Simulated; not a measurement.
# Stack of 1T-CrSeTe under ZrSi2P4, shifted by two thirds of the diagonal in a perpendicular field, part 2 of 4

What dipole does a perpendicular field induce in the stack of 1T-CrSeTe under ZrSi2P4, shifted by two thirds of the diagonal? A positive field points along +c.

Plane-wave DFT, LDA+U, built-in PAW.

So far. Step 2 (Relaxing the slab): The lattice constant a goes from 3.465 to 3.545 Å.

### Step 3. Atoms held, field 0

A sawtooth potential applies the field, turning back in the middle of the vacuum. With the dipole correction the typed value is the field outside the slab. The induced dipole is small, so the SCF threshold is tight.

The cell differs from the one that the last finished run ended in (c 61.449 → 33.303 Å).

File input.yaml:

```yaml
crystal:
  lattice:
    - [3.5454349207, 0.0, 0.0]
    - [-1.7727174603, 3.0704367088, 0.0]
    - [0.0, 0.0, 33.3027315332]
  atoms:
    - { symbol: Te, position: [0.6666666667, 0.3333333333, 0.2702481024], spin: -0.16 }
    - { symbol: Cr, position: [0.0, 0.0, 0.3252930081], spin: 2.96 }
    - { symbol: Se, position: [0.3333333333, 0.6666666667, 0.3654196107], spin: -0.23 }
    - { symbol: P, position: [0.6666666667, 0.3333333333, 0.4431442248], spin: -0.02 }
    - { symbol: Si, position: [0.0, 0.0, 0.4726893465] }
    - { symbol: P, position: [0.0, 0.0, 0.5394933499], spin: -0.01 }
    - { symbol: Zr, position: [0.6666666667, 0.3333333333, 0.5865739569], spin: -0.01 }
    - { symbol: P, position: [0.0, 0.0, 0.6335184333] }
    - { symbol: Si, position: [0.0, 0.0, 0.7003205786] }
    - { symbol: P, position: [0.6666666667, 0.3333333333, 0.7297518976] }
magnetization:
  spin_polarized: true
kpoints:
  mp_grid: { grid: [18, 18, 1] }
  band_path:
    path: [[0, 0, 0], [0.5, 0, 0], [0.33333333, 0.33333333, 0], [0, 0, 0]]
    npoints: 16
hamiltonian:
  xc: lda
  hubbard: { sites: [{ species: Cr, l: d, u_eff: 3.0 }] }
scf:
  occupations: { method: fermi_dirac, width: 0.05 }
  convergence: { dr2_threshold: 1.0e-10 }
efield:
  axis: 3
  dipole_correction: true
  ramp_position: 0.97
  ramp_width: 0.06
  amplitude: 0
output:
  dos: { projected: true, e_range: [-6, 5] }
  bader: true
  write_potential: true
  write_density: true
  volumetric_format: npy
  elf: true
```

Launch:

```bash
$ dft run input.yaml --threads 4 --pin off --max-ram 12288MiB --backend cpu --events-out ev --progress --plain --runs-dir out
```

Numbers of over 12 decimals in the logs are rounded to 6 here.

What it wrote:

```text
[...]
Crystal: 10 atoms, lattice volume = 362.535 Å³
Basis set: ecut = 420 eV, 7029 PW (Γ)
Bands: 55, of which v1, the nominal top of the filled ones, is band 43 counted from 1 (42 counted from 0)
Symmetry: 6 space group operations
k-points: 37 of 324 (time reversal used)
[...]
Starting moments: Σ|m| = 3.39 μB on 6 of 10 sites
[...]
SCF iter   1: F=—  HF=-23738.476230 eV  |F-HF|=—  |Δ(HF+E_count)|=         —  Δρ=7.84e-2 (↑7.84e-2 ↓2.35e-2)  dr2=2.39e2  dr2_m=3.56e0  M=0.972 μB ∫|m|=2.007 μB  β_m=0.30  ethr=3.10e-3  p=-0.000 e·Å  D=-1.83e-7 V/Å  ΔV_dip=0.00 eV  dr2_dipole=8.36e1  V_vac-E_F(+/−)=6.36/6.36 eV  ⟨swp⟩=11.3  Hψ=21473  notcnv=0  defer=8
efield: sawtooth ramp at fractional position 0.9700 (set: `efield.ramp_position`, or a place that a band, a saddle search or an elastic batch's reference lends), width 0.0600; the density the first Hamiltonian is built on has a dipole p = -0.000 e·Å; the dipole correction subtracts the counter field D = -1.83e-7 V/Å, which shifts the + side's vacuum level by +0.00 eV against the − side's; the planar-averaged density in the ramp window peaks in size at 6.7e-7 e/Å³
[...]
SCF iter   2: F=—  HF=-23735.573804 eV  |F-HF|=—  |Δ(HF+E_count)|=    2.90e0  Δρ=4.66e-2 (↑4.66e-2 ↓2.44e-2)  dr2=2.62e1  dr2_m=6.45e-1  M=2.539 μB ∫|m|=3.705 μB  β_m=0.30  ethr=3.10e-3  p=-0.000 e·Å  D=-2.54e-7 V/Å  ΔV_dip=0.00 eV  dr2_dipole=3.00e-1  V_vac-E_F(+/−)=7.25/7.25 eV  ⟨swp⟩=4.6  Hψ=10427  notcnv=0  defer=264  κ⁻¹=1.0e0(r=1)
[...]
SCF iter   9: F=—  HF=-23739.016712 eV  |F-HF|=—  |Δ(HF+E_count)|=    5.85e0  Δρ=4.34e-2 (↑4.34e-2 ↓2.71e-2)  dr2=6.59e2  dr2_m=3.73e-1  M=3.813 μB ∫|m|=4.034 μB  β_m=1.20  ethr=5.78e-4  p=-0.201 e·Å  D=-1.00e-1 V/Å  ΔV_dip=3.35 eV  dr2_dipole=4.19e2  V_vac-E_F(+/−)=7.33/3.97 eV  ⟨swp⟩=10.0  Hψ=13683  notcnv=0  defer=386  κ⁻¹=1.0e0(r=1)
density mixer auto → broyden: no gap read (density of states about μ 1.27 of a free-electron gas's, 64 screened modes)
SCF iter  10: F=—  HF=-23733.180261 eV  |F-HF|=—  |Δ(HF+E_count)|=    5.84e0  Δρ=2.38e-3 (↑2.38e-3 ↓1.92e-3)  dr2=4.87e-1  dr2_m=1.98e-3  M=2.622 μB ∫|m|=4.041 μB  β_m=1.20  ethr=5.78e-4  p=0.096 e·Å  D=4.79e-2 V/Å  ΔV_dip=-1.60 eV  dr2_dipole=1.30e-1  V_vac-E_F(+/−)=5.28/6.87 eV  ⟨swp⟩=10.0  Hψ=12350  notcnv=0  defer=217  κ⁻¹=1.9e-4(r=2)
[...]
SCF iter  35: F=-23733.157330 eV  HF=-23733.157330 eV  |F-HF|=5.82e-11  |Δ(HF+E_count)|=  3.64e-12  Δρ=3.58e-8 (↑3.58e-8 ↓1.75e-8)  dr2=2.81e-11  dr2_m=9.65e-13  M=2.642 μB ∫|m|=4.050 μB  ethr=1.00e-12  p=-0.019 e·Å  D=-9.24e-3 V/Å  ΔV_dip=0.31 eV  dr2_dipole=1.35e-12  V_vac-E_F(+/−)=5.68/5.37 eV  ⟨swp⟩=1.1  Hψ=8234  notcnv=0
SCF 1 converged in 35 iterations: F = -23733.157330 eV  dr2 = 2.81e-11
[...]
this state was not tested for a lower state beside it, because the mixer in use, unlike msr1, does not test its closes by its own steps (another_mixer; see scf.mixing.algorithm and scf.lower_state_search)
NSCF: frozen V_eff on 49 k-points
efield: sawtooth ramp at fractional position 0.9700 (kept from the solve that this one continues, or follows in the run), width 0.0600; the density the first Hamiltonian is built on has a dipole p = -0.019 e·Å; the dipole correction subtracts the counter field D = -9.24e-3 V/Å, which shifts the + side's vacuum level by +0.31 eV against the − side's; the planar-averaged density in the ramp window peaks in size at 1.1e-6 e/Å³
SCF converged after 35 iterations
an eigenvalue changed by more than its tolerance at an iteration that met the thresholds in force, so the SCF went on 1 time: the last check found none over its tolerance
Magnetization: 2.6424 μB (44.3212 up, 41.6788 down)
Absolute magnetization: 4.0345 μB (∫|ρ↑−ρ↓|, with the PAW one-centre terms)
[...]
Per-site moments (μB) at R_I (Å): [(-0.170891, 1.133472), (2.953398, 1.008375), (-0.229723, 1.008375), (-0.023993, 0.936853), (-0.00494579, 0.917712), (-0.00709298, 0.917712), (-0.00596625, 1.062473), (-0.00262139, 0.917686), (-0.00120571, 0.917686), (-0.00213343, 0.936177)]
Free energy (F): -23733.157330 eV
[...]
Internal energy: -23733.135477 eV  (E = F + TS)
E sigma→0 (E₀):  -23733.146404 eV
Entropy (-TS):   -0.021853 eV (-2.185 meV/atom)
Fermi energy:    2.345614 eV
Dipole field:    D = -0.009243 V/Å  (p = -0.018517 e·Å, saw-weighted, corrected)
Work function:   Φ+ = 5.6816 eV   Φ− = 5.3738 eV
Levels:          The Fermi level and band energies are counted from a zero that moves with the ramp; work functions are not
[...]
--- Band table (eV; the first three rows and the last of 74) ---
  k-point 0 ↑: bands = [... 39 lower, 1.3520, 2.4124, 2.4124, 2.4556, 3.3519, 3.7117, 3.7117, 4.9339, ... 8 higher]
  k-point 1 ↑: bands = [... 39 lower, 1.3408, 2.3245, 2.3472, 2.4520, 3.1799, 3.6795, 3.7006, 5.0041, ... 8 higher]
  k-point 2 ↑: bands = [... 39 lower, 1.3873, 2.0798, 2.1724, 2.2700, 2.9389, 3.4901, 3.5711, 4.5184, ... 8 higher]
  k-point 36 ↓: bands = [... 39 lower, 0.8095, 1.2116, 1.8922, 3.5955, 4.4775, 4.5263, 5.2354, 5.2441, ... 8 higher]
Occupation matrices written to <dir>
--- Bader charges: 10 sites ---
  site symbol  charge [e]  shift [e]    m [muB]
     0     Te     -0.3440     0.0008    -0.2338
     1     Cr      0.8951     0.0000     3.2185
     2     Se     -0.5818     0.0009    -0.2497
     3      P     -1.1355     0.0233    -0.0455
     4     Si      1.6358     0.0314    -0.0099
     5      P     -1.2431     0.0088    -0.0153
     6     Zr      1.5519     0.0014    -0.0090
     7      P     -1.2540     0.0080    -0.0067
     8     Si      1.6646     0.0309    -0.0012
     9      P     -1.1889     0.0236    -0.0049
  estimated error of the sums over rays = 7.8e-4 e
```

The job ended after 3.6 min (4 threads of Arm Neoverse V2, shared host; peak memory 2.2 GiB).

Numbers from this step:

* energy at zero smearing: -23733.1464 eV
* total moment: 2.642 μB
* work function, upper face: 5.682 eV
* work function, lower face: 5.374 eV
* dipole along the normal: -0.01852 e·Å
* step between the vacuum levels: 0.3078 eV

Running mean over a fixed 2.5 Å (it still follows the layers) of the planar mean; the ramp of the sawtooth is left out. The electron's electrostatic potential energy less the Fermi level by z:

```tsv
z (Å)	electron's electrostatic potential energy less the Fermi level (eV)
4	5.37
5	5.37
6	5.30
7	4.19
8	1.66
9	-1.47
10	-3.96
11	-5.40
12	-3.80
13	-0.328
14	-2.92
15	-7.55
16	-5.87
17	-3.75
18	-4.89
19	-9.16
20	-9.12
21	-5.28
22	-3.67
23	-5.61
24	-7.67
25	-2.27
26	4.03
27	5.59
28	5.68
29	5.68
30	5.68
```

The density of states has structure finer than the step of the table below, so its rows give means over 0.25 eV, whole bins alone (the curve runs from -6 to 1.99 eV). Peaks (eV: height): total -4.210: 13.8, -3.520: 12.6, -3.460: 10.9, -1.890: 11.4, -1.530: 12.0, -1.370: 11.7, -1.260: 11.9; up -4.210: 9.01, -3.520: 8.44, -2.220: 7.15, -1.780: 6.86, -1.530: 8.10, -1.370: 7.75, -1.260: 6.97; down -3.380: 5.18, -2.800: 7.78, -1.890: 5.58, -1.700: 5.96, -1.590: 6.36, -1.310: 5.63, -0.620: 5.77.

Table of density of states by energy, zero at the Fermi level; means over each step; values in states/eV a cell:

```tsv
energy (eV)	total	up	down
-5.75	0.447	0.261	0.185
-5.50	0.954	0.729	0.224
-5.25	2.40	1.81	0.592
-5.00	3.16	1.46	1.70
-4.75	5.32	2.87	2.45
-4.50	4.73	2.70	2.03
-4.25	6.90	3.73	3.18
-4.00	6.59	2.72	3.87
-3.75	4.76	2.87	1.89
-3.50	8.47	4.82	3.64
-3.25	6.05	3.05	3.00
-3.00	7.96	4.90	3.06
-2.75	6.56	3.08	3.48
-2.50	6.79	4.48	2.32
-2.25	8.04	5.06	2.98
-2.00	7.48	4.34	3.14
-1.75	9.27	4.53	4.75
-1.50	9.25	4.64	4.61
-1.25	8.82	4.65	4.17
-1.00	6.56	3.02	3.54
-0.75	6.73	3.54	3.19
-0.50	6.75	3.23	3.52
-0.25	4.03	2.21	1.81
0.00	2.48	1.47	1.02
0.25	3.48	1.89	1.60
0.50	3.23	1.76	1.47
0.75	2.03	1.14	0.883
1.00	1.41	0.928	0.483
1.25	2.07	1.66	0.410
1.50	3.00	2.27	0.728
1.75	3.16	2.48	0.683
```

Projected DOS per atom over height of the atomic layer and energy from the Fermi level. Layers: Te Cr Se P Si P Zr P Si P from below.

Values in states/eV, 22 rows by 10 columns, each cell a mean:
```
0.56 0.71 0.42 0.21 0.27 0.04 0.11 0.03 0.31 0.24
0.37 0.57 0.45 0.21 0.27 0.02 0.06 0.01 0.26 0.21
0.32 0.31 0.36 0.06 0.03 0.04 0.32 0.03 0.02 0.02
0.32 0.17 0.22 0.10 0.06 0.09 0.88 0.08 0.05 0.07
0.43 0.16 0.19 0.11 0.11 0.22 1.77 0.22 0.10 0.11
0.56 0.22 0.26 0.10 0.05 0.33 0.64 0.31 0.03 0.07
1.02 0.47 0.61 0.46 0.08 0.86 0.87 0.74 0.03 0.19
0.71 0.46 0.59 0.58 0.10 1.20 1.09 1.40 0.05 0.46
1.01 0.77 0.76 0.58 0.13 1.03 0.94 0.99 0.08 0.71
1.40 1.75 1.35 0.65 0.23 0.74 0.71 0.74 0.24 1.23
1.24 1.64 1.14 0.77 0.31 0.66 0.67 0.83 0.32 1.33
0.88 1.76 0.79 0.71 0.31 0.70 0.47 0.66 0.32 0.66
0.81 1.35 0.67 0.69 0.37 0.60 0.48 0.50 0.37 0.59
0.63 1.44 1.20 0.80 0.56 0.64 0.56 0.59 0.58 0.77
0.48 0.84 0.71 0.68 0.56 0.80 0.67 0.78 0.54 0.69
0.70 1.06 0.91 0.47 0.44 0.72 0.44 0.54 0.38 0.46
1.03 0.63 0.93 0.49 0.42 0.60 0.45 0.78 0.58 0.57
0.83 0.65 0.94 0.50 0.38 0.36 0.33 0.52 0.58 0.53
0.41 0.44 0.75 0.76 0.64 0.51 0.31 0.34 0.43 0.39
0.23 0.35 0.53 0.44 0.31 0.15 0.07 0.19 0.31 0.33
0.14 0.21 0.21 0.17 0.13 0.04 0.02 0.05 0.09 0.11
0.01 0.01 0.01 0.07 0.06 0.02 0.01 0.03 0.08 0.09
```
Columns: height of the atomic layer (Å) from 9 to 24.3 (not evenly spaced); rows upwards: energy from the Fermi level (eV) from -5.96 to 1.96.

Projected DOS per atom, spin up over height of the atomic layer and energy from the Fermi level. Layers: Te Cr Se P Si P Zr P Si P from below.

Ten even steps from '0' (0.01 states/eV) to '9' (1.64 states/eV), each cell a mean:
```
3320000000
1320000000
1120000000
1010002000
1000005000
1010012000
2121022200
2121033401
2311032201
2722022204
3712011203
3912021102
2712121111
1732111112
1421121211
1521121111
2211111211
3321111111
1222110111
0121000000
0110000000
0000000000
```
Columns: height of the atomic layer (Å) from 9 to 24.3 (not evenly spaced); rows upwards: energy from the Fermi level (eV) from -5.96 to 1.96.

Projected DOS per atom, spin down over height of the atomic layer and energy from the Fermi level. Layers: Te Cr Se P Si P Zr P Si P from below.

Ten even steps from '0' (0.00 states/eV) to '9' (0.98 states/eV), each cell a mean:
```
0000100011
0000100010
1000001000
1000004000
1000018100
2000013100
5122044301
3124065602
6243044503
9593133315
6393133417
3152132313
3032122112
3154333334
2033243323
4141131212
6163232433
2142111222
2033321121
0012100111
0000000000
0000000000
```
Columns: height of the atomic layer (Å) from 9 to 24.3 (not evenly spaced); rows upwards: energy from the Fermi level (eV) from -5.96 to 1.96.

Deep bands are left out, so band numbers here count from the lowest band kept and differ from the log's. The electronic bands at the labelled points (eV, zero at the Fermi level; # counts the bands kept):

```tsv
point	up #18	up #19	up #20	up #22	down #16	down #17	down #18	down #19
Γ	0.07	0.11	1.01	1.37	0.06	0.77	1.54	1.54
halfway	-0.79	-0.50	-0.18	0.59	-0.54	-0.51	0.27	0.31
M	-1.38	-0.84	-0.58	0.07	-1.13	-0.38	-0.22	0.06
halfway	-1.31	-1.20	-0.85	0.59	-1.45	-1.04	-0.68	0.61
K	-1.45	-1.04	-0.93	0.84	-1.54	-1.13	-0.45	1.25
halfway	-0.84	-0.74	-0.63	0.44	-0.75	-0.57	-0.47	0.37
Γ	0.07	0.11	1.01	1.37	0.06	0.77	1.54	1.54
```

Spin density in the ca plane at fractional y = 1.000, with atoms of Cr and Si and P within 0.2 Å of it.

Ten even steps from '0' (0.0 e/Å³) to '9' (3.9 e/Å³), each cell a mean:
```
00000000000000000003651000000000000000000000
00000000000000000000110000000000000000000000
00000000000000000000000000000000000000000000
00000000000000000000000000000000000000000000
00000000000000000000000000000000000000000000
00000000000000000000000000000000000000000000
00000000000000000000000000000000000000000000
00000000000000000001330000000000000000000000
00000000000000000014982000000000000000000000
```
Columns run along c (16.0 Å, from fractional 0.11 to 0.59 of the cell), rows up along a (3.5 Å). Atoms in or near the plane, at fractional coordinates: Cr at (0.33, 0.00), Si at (0.47, 0.00), P at (0.54, 0.00).

ELF in the ca plane at fractional y = 1.000, with atoms of Cr and Si and P within 0.2 Å of it. It is the smooth field of the valence electrons, not physical close to the nuclei.

Ten even steps from '0' (0.01) to '9' (0.93), each cell a mean:
```
00001221489731100001243336996115742574028995
01233442145313320002467656777788731489877775
23565565211246652014678864346787411258875434
36765555422467763136666642012342112113431012
46765555422567764136666531001221122111211001
35666565311367763125677753124665211135653223
12345553112135531013578865567898621379987655
00112321367521210001366436887458732587458885
00001111599841100000232336995003742562018995
```
Columns run along c (16.0 Å, from fractional 0.22 to 0.70 of the cell), rows up along a (3.5 Å). Atoms in or near the plane, at fractional coordinates: Cr at (0.33, 0.00), Si at (0.47, 0.00), P at (0.54, 0.00), P at (0.63, 0.00).

Electrostatic potential energy in the ca plane at fractional y = 1.000, with atoms of Cr and Si and P within 0.2 Å of it. With pseudopotentials it is smooth inside the atoms' cores, unlike the true potential.

Values in eV, 5 rows by 16 columns, each cell a mean:
```
  8   8   7   5  -4 -32  -8   6   6  -6 -41  -8 -39 -14   1 -33
  8   8   6  -1   1  -2   1   4   6   1  -2   4   1   0  -2   0
  8   8   5  -7   0   4   0   2   5  -1   3   6   6   0  -7   4
  8   8   6   1   1  -9   0   5   6   0  -9   2  -6  -1  -1  -5
  8   8   7   6  -6 -37 -11   7   6  -9 -51 -12 -48 -20   1 -42
```
Columns run along c (16.0 Å, from fractional 0.16 to 0.64 of the cell; values clipped at the 3rd and 97th percentile), rows up along a (3.5 Å). Atoms in or near the plane, at fractional coordinates: Cr at (0.33, 0.00), Si at (0.47, 0.00), P at (0.54, 0.00), P at (0.63, 0.00).

The work function of the upper face is 5.68 eV.

### Step 4. Single point, field 0.1 V/Å

Changes to input.yaml since step 3:

```diff
@@ -32,8 +32,6 @@
   dipole_correction: true
-  ramp_position: 0.97
-  ramp_width: 0.06
-  amplitude: 0
+  ramp_position: 0.9631
+  ramp_width: 0.0646
+  amplitude: 0.1
 output:
-  dos: { projected: true, e_range: [-6, 5] }
-  bader: true
   write_potential: true
@@ -41,2 +39 @@
   volumetric_format: npy
-  elf: true
```

What it wrote:

```text
[...]
Crystal: 10 atoms, lattice volume = 362.535 Å³
Basis set: ecut = 420 eV, 7029 PW (Γ)
Bands: 55, of which v1, the nominal top of the filled ones, is band 43 counted from 1 (42 counted from 0)
Symmetry: 6 space group operations
k-points: 37 of 324 (time reversal used)
[...]
Starting moments: Σ|m| = 3.39 μB on 6 of 10 sites
[...]
k-point 1 ↑: bands = [... 39 lower, 1.3459, 2.3250, 2.3481, 2.4533, 3.1790, 3.6733, 3.6953, 4.9994, ... 8 higher]
  k-point 2 ↑: bands = [... 39 lower, 1.3892, 2.0806, 2.1732, 2.2660, 2.9404, 3.4852, 3.5648, 4.5106, ... 8 higher]
  k-point 36 ↓: bands = [... 39 lower, 0.7987, 1.2191, 1.8998, 3.5978, 4.4831, 4.5341, 5.2340, 5.2353, ... 8 higher]
Occupation matrices written to <dir>
[key lines of the parts left out:]
SCF converged after 34 iterations
Magnetization: 2.6428 μB (44.3214 up, 41.6786 down)
Free energy (F): -23733.160773 eV
Fermi energy:    2.343439 eV
Dipole field:    D = 0.043618 V/Å  (p = 0.087389 e·Å, saw-weighted, corrected)
```

Run time: 3.2 min. Hardware: 4 threads; peak memory 2.2 GiB.

The dipole is 0.0874 e·Å, 0.106 e·Å from its value without field.

### Step 5. Atoms held, field -0.1 V/Å

Changes to input.yaml since step 4:

```diff
@@ -34,3 +34,3 @@
   ramp_width: 0.0646
-  amplitude: 0.1
+  amplitude: -0.1
 output:
```

What it wrote:

```text
[...]
Crystal: 10 atoms, lattice volume = 362.535 Å³
Basis set: ecut = 420 eV, 7029 PW (Γ)
Bands: 55, of which v1, the nominal top of the filled ones, is band 43 counted from 1 (42 counted from 0)
Symmetry: 6 space group operations
k-points: 37 of 324 (time reversal used)
[...]
Starting moments: Σ|m| = 3.39 μB on 6 of 10 sites
[...]
k-point 1 ↑: bands = [... 39 lower, 1.3383, 2.3261, 2.3487, 2.4528, 3.1830, 3.6878, 3.7081, 5.0108, ... 8 higher]
  k-point 2 ↑: bands = [... 39 lower, 1.3876, 2.0811, 2.1739, 2.2761, 2.9397, 3.4972, 3.5796, 4.5284, ... 8 higher]
  k-point 36 ↓: bands = [... 39 lower, 0.8222, 1.2064, 1.8873, 3.5955, 4.4740, 4.5207, 5.2377, 5.2563, ... 8 higher]
Occupation matrices written to <dir>
[key lines of the parts left out:]
SCF converged after 35 iterations
Magnetization: 2.6422 μB (44.3211 up, 41.6789 down)
Free energy (F): -23733.164477 eV
Fermi energy:    2.350001 eV
Dipole field:    D = -0.062096 V/Å  (p = -0.124410 e·Å, saw-weighted, corrected)
```

It took 3.2 min on 4 threads; peak memory 2.2 GiB.

The dipole is -0.124 e·Å, -0.106 e·Å from its value without field.

### Step 6. Single point, field 0.2 V/Å

Changes to input.yaml since step 5:

```diff
@@ -34,3 +34,3 @@
   ramp_width: 0.0646
-  amplitude: -0.1
+  amplitude: 0.2
 output:
```

What it wrote:

```text
[...]
Crystal: 10 atoms, lattice volume = 362.535 Å³
Basis set: ecut = 420 eV, 7029 PW (Γ)
Bands: 55, of which v1, the nominal top of the filled ones, is band 43 counted from 1 (42 counted from 0)
Symmetry: 6 space group operations
k-points: 37 of 324 (time reversal used)
[...]
Starting moments: Σ|m| = 3.39 μB on 6 of 10 sites
[...]
k-point 1 ↑: bands = [... 39 lower, 1.3496, 2.3235, 2.3469, 2.4525, 3.1762, 3.6650, 3.6879, 4.9923, ... 8 higher]
  k-point 2 ↑: bands = [... 39 lower, 1.3892, 2.0794, 2.1720, 2.2599, 2.9399, 3.4783, 3.5564, 4.5006, ... 8 higher]
  k-point 36 ↓: bands = [... 39 lower, 0.7855, 1.2246, 1.9057, 3.5979, 4.4864, 4.5396, 5.2218, 5.2331, ... 8 higher]
Occupation matrices written to <dir>
[key lines of the parts left out:]
SCF converged after 33 iterations
Magnetization: 2.6433 μB (44.3216 up, 41.6784 down)
Free energy (F): -23733.174808 eV
Fermi energy:    2.339226 eV
Dipole field:    D = 0.096491 V/Å  (p = 0.193319 e·Å, saw-weighted, corrected)
```

Run time: 3.2 min. Hardware: 4 threads; peak memory 2.2 GiB; 12 min of CPU time.

The dipole is 0.193 e·Å, 0.212 e·Å from its value without field.

### Step 7. Single point, field -0.2 V/Å

Changes to input.yaml since step 6:

```diff
@@ -34,3 +34,3 @@
   ramp_width: 0.0646
-  amplitude: 0.2
+  amplitude: -0.2
 output:
```

What it wrote:

```text
[...]
Crystal: 10 atoms, lattice volume = 362.535 Å³
Basis set: ecut = 420 eV, 7029 PW (Γ)
Bands: 55, of which v1, the nominal top of the filled ones, is band 43 counted from 1 (42 counted from 0)
Symmetry: 6 space group operations
k-points: 37 of 324 (time reversal used)
[...]
Starting moments: Σ|m| = 3.39 μB on 6 of 10 sites
[...]
k-point 1 ↑: bands = [... 39 lower, 1.3342, 2.3257, 2.3481, 2.4516, 3.1841, 3.6940, 3.7134, 5.0149, ... 8 higher]
  k-point 2 ↑: bands = [... 39 lower, 1.3861, 2.0803, 2.1733, 2.2803, 2.9383, 3.5022, 3.5859, 4.5361, ... 8 higher]
  k-point 36 ↓: bands = [... 39 lower, 0.8325, 1.1994, 1.8806, 3.5933, 4.4683, 4.5128, 5.2381, 5.2665, ... 8 higher]
Occupation matrices written to <dir>
[key lines of the parts left out:]
SCF converged after 34 iterations
Magnetization: 2.6422 μB (44.3211 up, 41.6789 down)
Free energy (F): -23733.182212 eV
Fermi energy:    2.352353 eV
Dipole field:    D = -0.114949 V/Å  (p = -0.230299 e·Å, saw-weighted, corrected)
```

The job ended after 3.1 min (4 threads; peak memory 2.2 GiB; 12 min of CPU time).

The dipole is -0.230 e·Å, -0.212 e·Å from its value without field.

[end of part 2 of 4]

[Logs are printed without paths, hosts, clocks, repeated set-up lines and the standing remarks that a program may print on its own settings, such as how far it seeks lower states.]

[Hosts, paths, dates, database ids (printed as entryN), source tags and the programs' standing remarks are cut or masked in the printed files.]

[Maps of the electrostatic potential energy from the program leave out the sawtooth potential of an applied field or a dipole correction, so their vacuum need not be flat; planar profiles and work functions include it.]

[The density of states shown here was stored with 400 of the rows of the run's finer table, so its peaks can read low, often by over a quarter, or be missed, and its means over a window can be off by a tenth or more.]
